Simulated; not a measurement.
Entries from a set of simulations; values are calculated unless marked as measured.

```
Simulated STM of Pd(100)-c(2x2)-P, top site
1.0
     3.89000    0.00000    0.00000
     0.00000    3.89000    0.00000
     0.00000    0.00000   25.34372
Pd P
8 1
Direct
  0.00000 0.50000 0.33539
  0.50000 0.00000 0.33539
  0.00000 0.00000 0.41213
  0.50000 0.50000 0.41213
  0.00000 0.50000 0.49164
  0.50000 0.00000 0.49164
  0.00000 0.00000 0.56429
  0.50000 0.50000 0.61249
  0.00000 0.00000 0.64816
# method: plane-wave DFT, PBE, built-in PAW; Tersoff-Hamann images (and 1 further level or step)
# program: unnamed code
# settings of one run: cutoff 420 eV, 16×16×1 k-mesh, Fermi-Dirac occupations, smearing width 0.05 eV, surface Pd(100)-c(2x2)-P, top site, biases (-0.3, -1, -2, 0.3, 1, 2) V, heights (3.5) Å
# cost: 4 runs, 4.1 min in all on 4 threads of Arm Neoverse V1, shared host (the runs of this entry)
# notes: The program’s warnings: xc potential rough in thin density. The in-plane cell was held at the value typed in, not relaxed. Spin-orbit coupling is left out, which matters for the bands of elements this heavy.
# work function: 5.19 eV
# filled states, sample bias -0.3 V, setpoint the mean density at 3.5 Å: corrugation 0.46 Å, highest over P
# filled states, sample bias -1 V, setpoint the mean density at 3.5 Å: corrugation 0.44 Å, highest over P
# filled states, sample bias -2 V, setpoint the mean density at 3.5 Å: corrugation 0.32 Å, highest over P
# empty states, sample bias +0.3 V, setpoint the mean density at 3.5 Å: corrugation 0.27 Å, highest over P
# empty states, sample bias +1 V, setpoint the mean density at 3.5 Å: corrugation 0.28 Å, highest over P
# empty states, sample bias +2 V, setpoint the mean density at 3.5 Å: corrugation 0.48 Å, highest over P
```

[Logs are printed without paths, hosts, clocks, repeated set-up lines and the standing remarks that a program may print on its own settings, such as how far it seeks lower states.]

[Hosts, paths, dates, database ids (printed as entryN), source tags and the programs' standing remarks are cut or masked in the printed files.]
